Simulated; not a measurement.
# The 2H-MoSSe bilayer (2H stacking) under a gate, part 4 of 4

Wanted: Fermi level and gate voltage of the 2H-MoSSe bilayer (2H stacking) as it is charged.

Plane-wave DFT, PBE-D3(BJ), built-in PAW.

So far. Step 11 (Gated layer, added electrons -10×10¹³ per cm²): Against the uncharged case this takes -7.86 V.

## (13) A changed input: kpoints.mp_grid.grid = [68, 68, 1]

This step: plane-wave DFT, PBE-D3(BJ), built-in PAW.

A run with a changed input: it repeats the earlier run at 1 × 10¹³ added electrons per cm² with kpoints.mp_grid.grid from [54, 54, 1] to [68, 68, 1].

input.yaml

```yaml
crystal:
  lattice:
    - [3.2142292138, 0.0, 0.0]
    - [-1.6071146069, 2.7836041527, 0.0]
    - [0.0, 0.0, 49.2580171783]
  atoms:
    - { symbol: Se, position: [0.3333333333, 0.6666666667, 0.4039951492] }
    - { symbol: Mo, position: [0.0, 0.0, 0.4387014345] }
    - { symbol: S, position: [0.3333333333, 0.6666666667, 0.4698194022] }
    - { symbol: Se, position: [0.0, 0.0, 0.5301673741] }
    - { symbol: Mo, position: [0.3333333333, 0.6666666667, 0.5648624735] }
    - { symbol: S, position: [0.0, 0.0, 0.5960048508] }
  periodic: [true, true, false]
  symmetry: { detect: true }
total_charge: -0.008947
kpoints:
  mp_grid: { grid: [68, 68, 1] }
hamiltonian:
  xc: pbe
  dispersion: d3bj
scf:
  occupations: { method: fermi_dirac, width: 0.02585 }
  convergence: { dr2_threshold: 1.0e-10 }
output:
  forces: true
  eigenvalues: true
  write_potential: true
  write_density: true
  volumetric_format: npy
external_charges:
  - { charge: 0, barrier: 10, axis: 3, height: 32.858, sigma: 0.25 }
  - { charge: 0.008947, axis: 3, height: 34.358, sigma: 0.5 }
```

The run is started by

```bash
$ dft run input.yaml --threads 4 --pin off --max-ram 16384MiB --backend cpu --events-out ev --progress --plain --runs-dir out
```

Numbers of over 12 decimals in the logs are rounded to 6 here.

The program printed:

```text
[...]
Crystal: 6 atoms, lattice volume = 440.718 Å³
Basis set: ecut = 420 eV, 8769 PW (Γ), exchange–correlation on 48×48×720 points (8 copies of the dense FFT grid, shifted against one another)
Bands: 44, of which v1, the nominal top of the filled ones, is band 36 counted from 1 (35 counted from 0)
Symmetry: 6 space group operations
[...]
k-points: 420 of 4624 (time reversal used)
[...]
SCF iter   1: F=—  HF=-22663.723292 eV  |F-HF|=—  |Δ(HF+E_count)|=         —  Δρ=3.99e-2  dr2=1.08e1  ethr=3.10e-3  ⟨swp⟩=19.8  Hψ=137345  notcnv=0
[...]
SCF iter  18: F=-22661.304933 eV  HF=-22661.304933 eV  |F-HF|=1.02e-9  |Δ(HF+E_count)|=  5.28e-10  Δρ=1.16e-7  dr2=6.86e-11  ethr=1.00e-12  ⟨swp⟩=23.3  Hψ=170348  notcnv=0
SCF 1 converged in 18 iterations: F = -22661.304933 eV  dr2 = 6.86e-11
[...]
SCF converged after 18 iterations
Free energy (F): -22661.304933 eV
[...]
Internal energy: -22661.304061 eV  (E = F + TS)
E sigma→0 (E₀):  -22661.304497 eV
Entropy (-TS):   -0.000872 eV (-0.145 meV/atom)
Fermi energy:    -3.901400 eV
[...]
--- Forces (eV/Å), atoms and charges each counted from 1 ---
  atom   1  Se    -0.00000000    -0.00000000    -0.01154683
  atom   2  Mo    -0.00000000     0.00000000     0.01588073
  atom   3  S     -0.00000000    -0.00000000    -0.00440130
  atom   4  Se     0.00000000     0.00000000    -0.00889887
  atom   5  Mo     0.00000000     0.00000000     0.01432416
  atom   6  S      0.00000000     0.00000000    -0.00931082
  external charge   1     0.00000000     0.00000000     0.00476006
  external charge   2     0.00000000     0.00000000    -0.00080924
  max |Σ_I F_I| component, the external charges' with the atoms': 2.12e-6 eV/Å
--- Band table (eV; the first three rows and the last of 420) ---
  k-point 0: bands = [... 32 lower, -6.1288, -6.1288, -5.4058, -4.7968, -2.6511, -2.6511, -2.2872, -2.2872, ... 4 higher]
  k-point 1: bands = [... 32 lower, -6.1336, -6.1284, -5.4037, -4.8006, -2.6560, -2.6470, -2.3024, -2.2905, ... 4 higher]
  k-point 2: bands = [... 32 lower, -6.1478, -6.1272, -5.3980, -4.8122, -2.6705, -2.6355, -2.3465, -2.2999, ... 4 higher]
  k-point 419: bands = [... 32 lower, -7.5431, -7.1220, -5.5224, -4.9995, -3.8263, -3.3042, -2.8580, -2.1445, ... 4 higher]
```

Wall time 8.2 min (4 threads of Arm Neoverse V1, shared host); peak memory 4.7 GiB.

This step gave:

| Item | Value |
| --- | --- |
| energy at zero smearing | -22661.3045 eV |
| potential beyond the upper barrier and gate, less the barrier, from the Fermi level | 4.162 eV |

```
                                                                                quantity  this run  earlier run  difference
potential beyond the upper barrier and gate, less the barrier, from the Fermi level (eV)     4.162        4.162           0
```

Nothing in the table moves by 0.01 in its unit. The run took 18 SCF cycles against 19.

## (14) The same run with other settings: kpoints.mp_grid.grid = [81, 81, 1]

Another changed input: it repeats the earlier run at 1 × 10¹³ added electrons per cm² with kpoints.mp_grid.grid from [54, 54, 1] to [81, 81, 1].

input.yaml: that of step 13 with these lines changed.

```diff
@@ -16,3 +16,3 @@
 kpoints:
-  mp_grid: { grid: [68, 68, 1] }
+  mp_grid: { grid: [81, 81, 1] }
 hamiltonian:
```

The program printed:

```text
[...]
Crystal: 6 atoms, lattice volume = 440.718 Å³
Basis set: ecut = 420 eV, 8769 PW (Γ), exchange–correlation on 48×48×720 points (8 copies of the dense FFT grid, shifted against one another)
Bands: 44, of which v1, the nominal top of the filled ones, is band 36 counted from 1 (35 counted from 0)
Symmetry: 6 space group operations
[...]
k-points: 588 of 6561 (time reversal used)
[...]
SCF iter   1: F=—  HF=-22663.723329 eV  |F-HF|=—  |Δ(HF+E_count)|=         —  Δρ=3.99e-2  dr2=1.08e1  ethr=3.10e-3  ⟨swp⟩=19.9  Hψ=192480  notcnv=0
[...]
SCF iter  18: F=-22661.304933 eV  HF=-22661.304933 eV  |F-HF|=1.31e-9  |Δ(HF+E_count)|=  6.40e-10  Δρ=1.32e-7  dr2=8.32e-11  ethr=1.00e-12  ⟨swp⟩=23.4  Hψ=244607  notcnv=0
SCF 1 converged in 18 iterations: F = -22661.304933 eV  dr2 = 8.32e-11
[...]
SCF converged after 18 iterations
Free energy (F): -22661.304933 eV
[...]
Internal energy: -22661.304061 eV  (E = F + TS)
E sigma→0 (E₀):  -22661.304497 eV
Entropy (-TS):   -0.000872 eV (-0.145 meV/atom)
Fermi energy:    -3.901401 eV
[...]
--- Forces (eV/Å), atoms and charges each counted from 1 ---
  atom   1  Se    -0.00000000    -0.00000000    -0.01154714
  atom   2  Mo    -0.00000000    -0.00000000     0.01588190
  atom   3  S      0.00000000    -0.00000000    -0.00440155
  atom   4  Se     0.00000000     0.00000000    -0.00889923
  atom   5  Mo     0.00000000     0.00000000     0.01432220
  atom   6  S      0.00000000     0.00000000    -0.00931039
  external charge   1     0.00000000     0.00000000     0.00476006
  external charge   2     0.00000000     0.00000000    -0.00080924
  max |Σ_I F_I| component, the external charges' with the atoms': 3.39e-6 eV/Å
--- Band table (eV; the first three rows and the last of 588) ---
  k-point 0: bands = [... 32 lower, -6.1288, -6.1288, -5.4058, -4.7968, -2.6511, -2.6511, -2.2872, -2.2872, ... 4 higher]
  k-point 1: bands = [... 32 lower, -6.1322, -6.1285, -5.4043, -4.7995, -2.6546, -2.6482, -2.2980, -2.2896, ... 4 higher]
  k-point 2: bands = [... 32 lower, -6.1422, -6.1277, -5.4002, -4.8076, -2.6649, -2.6399, -2.3294, -2.2963, ... 4 higher]
  k-point 587: bands = [... 32 lower, -7.5428, -7.1244, -5.5203, -4.9975, -3.8288, -3.3066, -2.8595, -2.1393, ... 4 higher]
```

The job ended after 12 min (4 threads; peak memory 6.3 GiB; 46 min of CPU time).

```
                                                                                quantity  this run  earlier run  difference
potential beyond the upper barrier and gate, less the barrier, from the Fermi level (eV)     4.162        4.162           0
```

Nothing in the table moves by 0.01 in its unit. The run took 18 SCF cycles against 19.

## (15) What came out

```
gap with uncharged gates                    : 0.862 eV
gate voltage at 10×10¹³ holes per cm²       : -7.86 V
gate voltage at 10×10¹³ electrons per cm²   : +8.07 V
total capacitance near 8×10¹³ holes per cm² : 2.15 µF/cm²
```

In words: Putting 10×10¹³ holes per cm² on the layer takes -7.86 V on the gate; how far the Fermi level moves against the bands is taken for single layers without spin and with an even electron count alone. Between the first holes and the first electrons the voltage runs over 2.39 V: the drop across the plates for that charge, plus the way of the Fermi level through the region of the 0.86 eV gap. The zero of the voltage lies where the smearing puts the uncharged Fermi level. Plates 5 Å apart would give 1.77 µF/cm² in vacuum; the computed total runs from 1.3 to 2.23 µF/cm². A value over that of the plates means that the screening charge has its centre outside the outer atoms; a low density of states works the other way. Few carriers sample few k-points, so the slopes at the lowest densities depend on the mesh and on the temperature. The gates are charged sheets behind model barriers, not atoms. Spin-orbit coupling is left out, which matters for the bands of elements this heavy.

[Logs are printed without paths, hosts, clocks, repeated set-up lines and the standing remarks that a program may print on its own settings, such as how far it seeks lower states.]

[Hosts, paths, dates, database ids (printed as entryN), source tags and the programs' standing remarks are cut or masked in the printed files.]

[Maps of the electrostatic potential energy from the program leave out the sawtooth potential of an applied field or a dipole correction, so their vacuum need not be flat; planar profiles and work functions include it.]
